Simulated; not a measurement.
# Pb on Zr(0001), ontop start, 2x2 cell: work function, bands and core levels

Aim: how the adsorbate changes the work function, the valence spectrum and the core levels in Pb on Zr(0001), ontop start, 2x2 cell. Spin–orbit coupling is left out of the bands throughout.

Method: DFT, PBE, plane-wave PAW, default files, scalar-relativistic.

This is a report of a sequence of runs, with most program output left out.

**1. The structure**

The cell holds 4 atoms: 4 Zr. Cell: a = 3.230 Å, b = 3.230 Å, c = 22.755 Å, α = 90.0°, β = 90.0°, γ = 60.0°. It derives from Zr. Vacuum lies along c.

**2. The clean face**

The clean face is the reference for what the added atoms change.

Contents of input.yaml:

```yaml
crystal:
  lattice:
    - [3.23, 0.0, 0.0]
    - [1.615, 2.7972620542, 0.0]
    - [0.0, 0.0, 22.755]
  atoms:
    - { symbol: Zr, position: [0.0, 0.0, 0.670402109] }
    - { symbol: Zr, position: [0.666666667, 0.666666667, 0.556800703] }
    - { symbol: Zr, position: [0.0, 0.0, 0.443199297] }
    - { symbol: Zr, position: [0.666666667, 0.666666667, 0.329597891] }
kpoints:
  mp_grid: { grid: [18, 18, 1] }
scf:
  occupations: { method: fermi_dirac, width: 0.05 }
  n_extra_bands: 12
hamiltonian:
  xc: pbe
  pseudopotentials: { kind: paw }
output:
  forces: true
  write_potential: true
  volumetric_format: []
  dos:
    projected: true
    de: 0.05
    e_range: [-30, 12]
    method: { smearing: { sigma: 0.1, scheme: gaussian } }
efield:
  axis: 3
  dipole_correction: true
relax:
  f_tol: 0.03
  max_steps: 50
  constraints: [{ sites: [2, 3] }]
```

On the command line:

```sh
$ dft run input.yaml --threads 4 --pin off --max-ram 20480MiB --backend cpu --events-out ev --progress --plain --runs-dir out
```

Wall time 15 s (4 threads of Arm Neoverse V2, shared host); peak memory 0.64 GiB; 60 s of CPU time.

Step by step:

| step | energy less that of the first step (eV) | largest force component (eV/Å) |
| --- | --- | --- |
| 1 | 0.0000 | 0.6210 |
| 2 | -0.0241 | 0.5316 |
| 3 | -0.0446 | 0.0689 |
| 4 | -0.0452 | 0.0247 |

The run keeps the 6 symmetry operations that it works with, so distortions that break them were not tested.

The atoms that moved most (Å):

| atom | dx | dy | dz | length |
| --- | --- | --- | --- | --- |
| Zr2 | 0.000 | 0.000 | 0.090 | 0.090 |
| Zr1 | 0.000 | 0.000 | -0.063 | 0.063 |

The relaxed structure:

```xyz
4
Lattice="3.2300 0.0000 0.0000 1.6150 2.7973 0.0000 0.0000 0.0000 22.7550" Properties=species:S:1:pos:R:3
Zr    0.0000    0.0000   15.1916
Zr    3.2300    1.8648   12.7604
Zr    0.0000    0.0000   10.0850
Zr    3.2300    1.8648    7.5000
```

Numbers from this step:

```
free energy                                    : -16733.4937 eV
energy at zero smearing                        : -16733.4638 eV
smearing term TS                               : 0.05965 eV
Fermi energy                                   : 4.186 eV
symmetry operations                            : 6
zero of energy                                 : Fermi level
share of occupied states in no projected shell : 0.0069 of the occupied states in the window
DOS at the Fermi level                         : 7.377 states/eV/cell
work function, upper face                      : 4.159 eV
work function, lower face                      : 4.181 eV
```

Maxima picked by a test of local sharpness, so broad peaks and shoulders can be missing; peaks within 0.45 eV of a curve's cut are left out. Valence peaks, by row:

| photon energy (eV) | binding energy (eV) | height (% of the maximum within 13 eV) | main shell | its share (%) |
| --- | --- | --- | --- | --- |
| 21.2 | 0.9 | 100 | Zr 4d | 99.88 |
| 100 | 26.8 | 479 | Zr 4p | 99.54 |
| 100 | 1.95 | 75.77 | Zr 4d | 92.14 |
| 100 | 0.9 | 100 | Zr 4d | 95.72 |
| 1487 | 26.8 | 850.2 | Zr 4p | 99.74 |
| 1487 | 1.95 | 76.23 | Zr 4d | 92.38 |
| 1487 | 0.9 | 100 | Zr 4d | 95.94 |
| 2984 | 26.8 | 1578 | Zr 4p | 99.83 |
| 2984 | 2.05 | 80.39 | Zr 4d | 81.6 |
| 2984 | 0.85 | 100 | Zr 4d | 90.69 |
| 5415 | 26.8 | 2552 | Zr 4p | 99.86 |
| 5415 | 2.15 | 90.85 | Zr 4d | 62 |
| 5415 | 0.85 | 100 | Zr 4d | 80.66 |

From the Fermi level. Table of planar mean, electrostatic potential by z:

z (Å), planar mean, electrostatic potential (eV) and a bar from the least value:
```
      0.0        4.2 ##############################
      0.5        4.2 ##############################
      1.0        4.2 ##############################
      1.5        4.2 ##############################
      2.0        4.2 ##############################
      2.5        4.2 ##############################
      3.0        4.2 ##############################
      3.5        4.2 ##############################
      4.0        4.2 ##############################
      4.5        4.1 ##############################
      5.0        3.9 ##############################
      5.5        3.4 #############################
      6.0        2.0 ###########################
      6.5       -1.8 ######################
      7.0      -11.4 #########
      7.5      -18.0 
      8.0      -11.0 ##########
      8.5       -1.5 ######################
      9.0       -0.8 #######################
      9.5       -8.9 ############
     10.0      -17.6 #
     10.5      -12.9 #######
     11.0       -2.5 #####################
     11.5        0.1 #########################
     12.0       -5.1 #################
     12.5      -15.8 ###
     13.0      -15.9 ###
     13.5       -5.5 #################
     14.0       -1.1 #######################
     14.5       -6.5 ################
     15.0      -16.7 ##
     15.5      -15.4 ####
     16.0       -4.7 ##################
     16.5        0.9 ##########################
     17.0        3.0 ############################
     17.5        3.8 #############################
     18.0        4.0 ##############################
     18.5        4.1 ##############################
     19.0        4.1 ##############################
     19.5        4.2 ##############################
     20.0        4.2 ##############################
     20.5        4.2 ##############################
     21.0        4.2 ##############################
     21.5        4.2 ##############################
     22.0        4.2 ##############################
     22.5        4.2 ##############################
```

Recipe: projected DOS times atomic cross section and asymmetry factor (unpolarised light, 45° from the beam), occupied states only, Fermi edge at 77 K, a Lorentzian width of 0.1 eV growing by 0.03 eV per eV of binding energy, and a resolution of 0.6 eV. Each atom is damped by exp[−depth/(λ cos θ)], θ = 45° from the normal, λ from the universal curve. Curves are cut 10 eV under the photon energy, above any shell that the free atom's threshold puts out of reach, or at the lower edge of the window: 11.2 eV at 21.2 eV, 29.1 eV at 100 eV, 29.1 eV at 1486.7 eV, 29.1 eV at 2984.3 eV and 29.1 eV at 5414.7 eV. Matrix elements of the solid and inelastic losses aren't modelled, nor non-dipole terms, which matter above 3 keV.

Share of each shell in the spectrum's area (%), by photon energy:

```
shell  21.2 eV  100 eV  1486.7 eV  2984.3 eV  5414.7 eV
Zr 5s      0.1     2.1        1.2        1.6        2.2
Zr 4p      0.0    78.3       86.6       91.8       94.0
Zr 4d     99.8    19.6       12.1        6.5        3.7
```

Cross sections used, in Mb an electron:

```csv
shell,21.2 eV,100 eV,1486.7 eV,2984.3 eV,5414.7 eV
Zr 5s,0.033,0.016,2.2e-4,6.1e-5,1.8e-5
Zr 4p,-,0.067,0.0024,5.0e-4,1.1e-4
Zr 4d,5.5,0.029,5.6e-4,5.9e-5,6.9e-6
```

At the Fermi level the DOS is 7.38 states/eV a cell, and on the broadened curves Zr 4d holds 86 % of the total there.

**3. Relaxation**

System of this step: Zr16Pb. The cell holds 17 atoms: 1 Pb and 16 Zr. Cell: a = 6.460 Å, b = 6.460 Å, c = 25.405 Å, α = 90.0°, β = 90.0°, γ = 60.0°. It derives from Zr. How the cell was made: adsorbate; added: Pb; site: ontop; coverage 0.25 monolayer; cell: 2x2; on one face. Regions: ad, 1 atom (1 Pb); L1, 4 atoms (4 Zr); L2, 4 atoms (4 Zr); L3, 4 atoms (4 Zr); rest, 4 atoms (4 Zr). Vacuum lies along c.

Levels and vacuum steps follow bond lengths, so the atoms are relaxed first. 8 atoms are held to stand for the bulk. A dipole correction cancels the field between unlike faces.

Contents of input.yaml:

```yaml
crystal:
  lattice:
    - [6.46, 0.0, 0.0]
    - [3.23, 5.5945241084, 0.0]
    - [0.0, 0.0, 25.405]
  atoms:
    - { symbol: Pb, position: [0.000349003, 0.0, 0.704782523] }
    - { symbol: Zr, position: [0.0, 0.0, 0.600472348] }
    - { symbol: Zr, position: [0.5, 0.0, 0.600472348] }
    - { symbol: Zr, position: [0.0, 0.5, 0.600472348] }
    - { symbol: Zr, position: [0.5, 0.5, 0.600472348] }
    - { symbol: Zr, position: [0.833333333, 0.333333333, 0.498720724] }
    - { symbol: Zr, position: [0.333333333, 0.333333333, 0.498720724] }
    - { symbol: Zr, position: [0.833333333, 0.833333333, 0.498720724] }
    - { symbol: Zr, position: [0.333333333, 0.833333333, 0.498720724] }
    - { symbol: Zr, position: [0.0, 0.0, 0.396969101] }
    - { symbol: Zr, position: [0.5, 0.0, 0.396969101] }
    - { symbol: Zr, position: [0.0, 0.5, 0.396969101] }
    - { symbol: Zr, position: [0.5, 0.5, 0.396969101] }
    - { symbol: Zr, position: [0.833333333, 0.333333333, 0.295217477] }
    - { symbol: Zr, position: [0.333333333, 0.333333333, 0.295217477] }
    - { symbol: Zr, position: [0.833333333, 0.833333333, 0.295217477] }
    - { symbol: Zr, position: [0.333333333, 0.833333333, 0.295217477] }
kpoints:
  mp_grid: { grid: [6, 6, 1] }
scf:
  occupations: { method: fermi_dirac, width: 0.05 }
  n_extra_bands: 14
hamiltonian:
  xc: pbe
  pseudopotentials: { kind: paw }
output:
  forces: true
  write_potential: true
  volumetric_format: []
efield:
  axis: 3
  dipole_correction: true
relax:
  f_tol: 0.03
  max_steps: 45
  constraints: [{ sites: [9, 10, 11, 12, 13, 14, 15, 16] }]
```

Elapsed: 6.3 min, on 4 threads; peak memory 3.1 GiB; 25 min of CPU time.

Step by step:

| step | energy less that of the first step (eV) | largest force component (eV/Å) |
| --- | --- | --- |
| 1 | 0.0000 | 3.1025 |
| 2 | -0.3862 | 0.5023 |
| 3 | -0.4832 | 0.2692 |
| 4 | -0.5154 | 0.1029 |
| 5 | -0.5201 | 0.0411 |
| 6 | -0.5198 | 0.0502 |
| 7 | -0.5205 | 0.0031 |

Relaxation step 6 was tried and not accepted.

The atoms that moved most (Å):

```
atom      dx      dy      dz  length
 Zr2  -0.002   0.000  -0.299   0.299
 Zr7  -0.001   0.000   0.273   0.273
 Pb1   0.003   0.000  -0.132   0.132
 Zr4  -0.074   0.042   0.089   0.123
 Zr3  -0.002  -0.085   0.088   0.122
 Zr5   0.072   0.043   0.088   0.122
 Zr8  -0.051  -0.029   0.015   0.061
 Zr6  -0.001   0.059   0.015   0.061
```

This step gave:

```
free energy               : -78841.0140 eV
energy at zero smearing   : -78840.9172 eV
smearing term TS          : 0.1934 eV
Fermi energy              : 3.808 eV
symmetry operations       : 1
work function, upper face : 4.055 eV
work function, lower face : 4.203 eV
```

The relaxation ends 31 meV an atom lower, with a largest force component of 0.0031 eV/Å on the free atoms. Between step 2 and this run (17 atoms) the value for the work function, lower face moves from 4.18 eV to 4.20 eV.

**4. Bands by layer**

The main run: bands along the zone's path, each state's share in the top and middle regions, the DOS and the planar potential. The cell holds 4 small cells, so the bands are unfolded.

Contents of input.yaml:

```yaml
crystal:
  lattice:
    - [6.46, 0.0, 0.0]
    - [3.23, 5.5945241084, 0.0]
    - [0.0, 0.0, 25.405]
  atoms:
    - { symbol: Pb, position: [0.0007704858, -9.308e-07, 0.6995802828] }
    - { symbol: Zr, position: [-0.0002374454, -7.879e-07, 0.5887151335] }
    - { symbol: Zr, position: [0.5072839535, -0.0151348996, 0.6039544403] }
    - { symbol: Zr, position: [-0.0152267155, 0.507471558, 0.6039595592] }
    - { symbol: Zr, position: [0.5073800845, 0.5076634078, 0.6039490729] }
    - { symbol: Zr, position: [0.8279679752, 0.3438796109, 0.4992986406] }
    - { symbol: Zr, position: [0.3332132012, 0.3333334913, 0.5094623082] }
    - { symbol: Zr, position: [0.8279949024, 0.8280873823, 0.4992991189] }
    - { symbol: Zr, position: [0.3438414281, 0.8280333092, 0.4992980732] }
    - { symbol: Zr, position: [0.0, 0.0, 0.396969101] }
    - { symbol: Zr, position: [0.5, 0.0, 0.396969101] }
    - { symbol: Zr, position: [0.0, 0.5, 0.396969101] }
    - { symbol: Zr, position: [0.5, 0.5, 0.396969101] }
    - { symbol: Zr, position: [0.833333333, 0.333333333, 0.295217477] }
    - { symbol: Zr, position: [0.333333333, 0.333333333, 0.295217477] }
    - { symbol: Zr, position: [0.833333333, 0.833333333, 0.295217477] }
    - { symbol: Zr, position: [0.333333333, 0.833333333, 0.295217477] }
kpoints:
  mp_grid: { grid: [6, 6, 1] }
scf:
  occupations: { method: fermi_dirac, width: 0.05 }
  n_extra_bands: 26
hamiltonian:
  xc: pbe
  pseudopotentials: { kind: paw }
output:
  forces: true
  write_potential: true
  volumetric_format: []
  efg: { contact_densities: true }
  dos:
    projected:
      site_lists:
        adsorbate: [0]
        layer_1: [1, 2, 3, 4]
        layer_2: [5, 6, 7, 8]
        layer_3: [9, 10, 11, 12]
        other_layers: [13, 14, 15, 16]
    de: 0.05
    e_range: [-30, 12]
    method: { smearing: { sigma: 0.15, scheme: gaussian } }
  eigenstates:
    kpoints:
      - [0.33333333, -0.33333333, 0.0]
      - [0.25, -0.375, 0.0]
      - [0.16666667, -0.41666667, 0.0]
      - [0.08333333, -0.45833333, 0.0]
      - [0.0, 0.5, 0.0]
      - [-0.08333333, 0.45833333, 0.0]
      # [... 29 more points ...]
      - [0.25, 0.5, 0.0]
      - [0.29166667, -0.41666667, 0.0]
    e_range: [-8.0, 4.0]
    unfold:
      supercell_matrix: [[2, 0, 0], [0, 2, 0], [0, 0, 1]]
      layers:
        axis: 3
        edges: [0.137768, 0.347373, 0.449587, 0.545211, 0.651768, 0.857028]
efield:
  axis: 3
  dipole_correction: true
```

It took 4.5 min on 4 threads; peak memory 5 GiB.

This step gave:

```
share of occupied states in no projected shell : 0.0067 of the occupied states in the window
DOS at the Fermi level                         : 23.68 states/eV/cell
work function, lower face                      : 4.202 eV
```

A(k,E), total over k along the path and E. Zero: Fermi level.

Ten even steps from '0' (0.02 eV⁻¹) to '9' (8.32 eV⁻¹), each cell a mean:
```
111223445555555554322344332111
111233234699999743335544433111
223333333468987543343223333422
765433334554445553332222233467
454422244433333344322111223444
444455543211001233322222223444
555555431100000012333222223355
554333321000000001122322233555
224432221000000012222222234432
000122112100000122223444443100
000001111221112211123333210000
000000111012222101111000000000
000000011100110111100000000000
000000001111111111000000000000
000000000100110110000000000000
000000000011111100000000000000
000000000000100000000000000000
000000000000000000000000000000
000000000000000000000000000000
000000000000000000000000000000
000000000000000000000000000000
000000000000000000000000000000
```
Columns: k along the path (Å⁻¹) from 0 to 3.07; rows upwards: E (eV) from -7.7 to 1.71.

A(k,E), top over k along the path and E. Zero: Fermi level.

Ten even steps from '0' (0.002 eV⁻¹) to '9' (0.363 eV⁻¹), each cell a mean:
```
234776556555655566432234443332
445577665567986533333455543344
443334543445555443333333333344
543222334555665544443334444555
654322244579997544444678875556
444433444553234555446765555444
335665456521112355676432233433
223566432211111222333332223222
111123321100000011111111111111
000011121100000012211111111000
000000111100000111111000000000
000000000000000001100000000000
000000000000000000000000000000
000000000000000000000000000000
000000000000000000000000000000
000000000000000000000000000000
000000000000000000000000000000
000000000000000000000000000000
000000000000000000000000000000
000000000000000000000000000000
000000000000000000000000000000
222233444444444444432222222222
```
Columns: k along the path (Å⁻¹) from 0 to 3.07; rows upwards: E (eV) from -7.7 to 1.71.

A(k,E), middle over k along the path and E. Zero: Fermi level.

Ten even steps from '_' (0.00 eV⁻¹) to '@' (1.79 eV⁻¹), each cell a mean:
```
....::::::----++****++********++**==--::::--==----::::......
......::--==--==++##@@@@@@@@@@%%++====++**++====--::::......
....::::--------====**%%@@@@##++========------------::::....
------====--------======----====----::::::::....::----::::--
----==--::::::::----::::..::::--------::..........::--====--
++======----====--::..______..::------::::::::::::----==++++
%%##++==++++==--::..____________..::--------::::::----==**%%
****++==----==::..________________....::::::::::::::--++****
----++**==::::::::______________..::----::::......--==++==--
____..::--::....::::..______..::::::..::--======++**==..____
________..::........::::::::::::......::====++++==::..______
__________..::....__....::::....__....::..__________________
____________..::....__________......::______________________
______________....................::________________________
________________..::____..____..::__________________________
____________________::::....::..____________________________
______________________......________________________________
____________________________________________________________
____________________________________________________________
____________________________________________________________
____________________________________________________________
____________________________________________________________
```
Columns: k along the path (Å⁻¹) from 0 to 3.07; rows upwards: E (eV) from -7.7 to 1.71.

A(k,E), bottom over k along the path and E. Zero: Fermi level.

Values in eV⁻¹, 12 rows by 16 columns, each cell a mean:
```
0.13 0.27 0.55 0.64 0.92 1.38 1.39 1.41 1.22 0.58 0.53 1.05 1.06 1.01 0.41 0.12
1.31 1.21 0.75 0.67 0.95 1.55 1.76 1.71 1.33 0.88 0.90 0.72 0.61 0.82 1.43 1.39
1.47 1.32 1.04 1.04 1.31 0.98 0.87 0.88 1.12 1.14 0.75 0.41 0.33 0.41 0.79 1.37
0.95 0.94 1.28 1.03 0.35 0.13 0.10 0.11 0.18 0.54 0.74 0.54 0.46 0.51 0.78 0.96
0.48 0.63 0.48 0.42 0.25 0.06 0.05 0.05 0.10 0.35 0.54 0.68 0.72 0.89 0.79 0.47
0.06 0.08 0.28 0.38 0.41 0.30 0.14 0.18 0.41 0.41 0.52 0.68 0.73 0.49 0.15 0.06
0.02 0.03 0.04 0.20 0.37 0.36 0.42 0.40 0.36 0.35 0.18 0.08 0.07 0.05 0.03 0.02
0.01 0.01 0.02 0.04 0.20 0.36 0.41 0.41 0.29 0.13 0.03 0.02 0.02 0.02 0.02 0.01
0.01 0.01 0.01 0.01 0.04 0.18 0.22 0.21 0.12 0.02 0.01 0.01 0.01 0.01 0.01 0.01
0.01 0.01 0.01 0.01 0.01 0.02 0.05 0.04 0.02 0.01 0.01 0.01 0.01 0.01 0.01 0.01
0.00 0.00 0.01 0.01 0.01 0.01 0.01 0.01 0.01 0.01 0.01 0.01 0.01 0.01 0.00 0.00
0.00 0.00 0.00 0.00 0.01 0.01 0.01 0.01 0.01 0.00 0.00 0.00 0.00 0.00 0.00 0.00
```
Columns: k along the path (Å⁻¹) from 0 to 3.07; rows upwards: E (eV) from -7.7 to 1.71.

Peaks of A(k,E) at the labelled points: for each region the eleven nearest the zero at most, each over 6 % of that point's highest, less those above the energy where the solved bands run out; weight and spread sum the levels within three half widths or 0.3 eV, so near peaks share levels. Peaks of the spectral function, the first 40 of 87 rows:

```csv
point,weight on,E (eV),A (1/eV),weight near the peak,rms spread of levels (eV)
K,total,-1.72,3.007,3.92,0.206
K,total,-1.32,7.022,4.971,0.229
K,total,-0.78,5.452,3.308,0.173
K,total,0.14,7.936,5.252,0.152
K,total,1.12,1.11,0.668,0.243
K,top,-2.68,0.026,0.009,0.028
K,top,-1.96,0.064,0.043,0.228
K,top,-1.48,0.107,0.075,0.231
K,top,-0.66,0.168,0.119,0.207
K,top,-0.2,0.282,0.215,0.263
K,top,0.22,0.207,0.221,0.285
K,top,0.76,0.203,0.157,0.248
K,top,1.14,0.171,0.161,0.251
K,top,1.36,0.164,0.122,0.19
K,middle,-1.74,0.922,0.755,0.214
K,middle,-1.3,1.801,1.157,0.155
K,middle,-1.1,1.517,1.662,0.238
K,middle,-0.82,1.55,0.993,0.162
K,middle,0.04,0.962,0.588,0.169
K,middle,1.12,0.272,0.152,0.177
K,bottom,-1.3,1.568,0.804,0.096
K,bottom,-0.74,0.922,0.421,0.148
K,bottom,0.16,3.978,2.39,0.097
Γ,total,-5.16,2.178,0.978,0
Γ,total,-4.3,2.206,0.964,0
Γ,total,-3.38,2.383,1.883,0.205
Γ,total,-2.98,2.343,1.99,0.231
Γ,total,-0.14,3.069,1.781,0.126
Γ,total,0.04,3.078,2.325,0.238
Γ,total,0.68,8.264,7.342,0.194
Γ,total,0.98,9.459,10.34,0.279
Γ,total,1.32,7.8,6.489,0.185
Γ,top,-4.3,0.031,0.012,0
Γ,top,-3.38,0.04,0.022,0.185
Γ,top,-2.68,0.032,0.016,0.17
Γ,top,-2.22,0.038,0.013,0.05
Γ,top,-1.32,0.057,0.022,0.114
Γ,top,-0.18,0.447,0.29,0.131
Γ,top,0.66,0.258,0.129,0.14
Γ,top,1.26,0.494,0.249,0.082
```

(Continued in part 2 of 2.)

[Logs are printed without paths, hosts, clocks, repeated set-up lines and the standing remarks that a program may print on its own settings, such as how far it seeks lower states.]

[Hosts, paths, dates, database ids (printed as entryN), source tags and the programs' standing remarks are cut or masked in the printed files.]

[Maps of the electrostatic potential energy from the program leave out the sawtooth potential of an applied field or a dipole correction, so their vacuum need not be flat; work functions include it.]
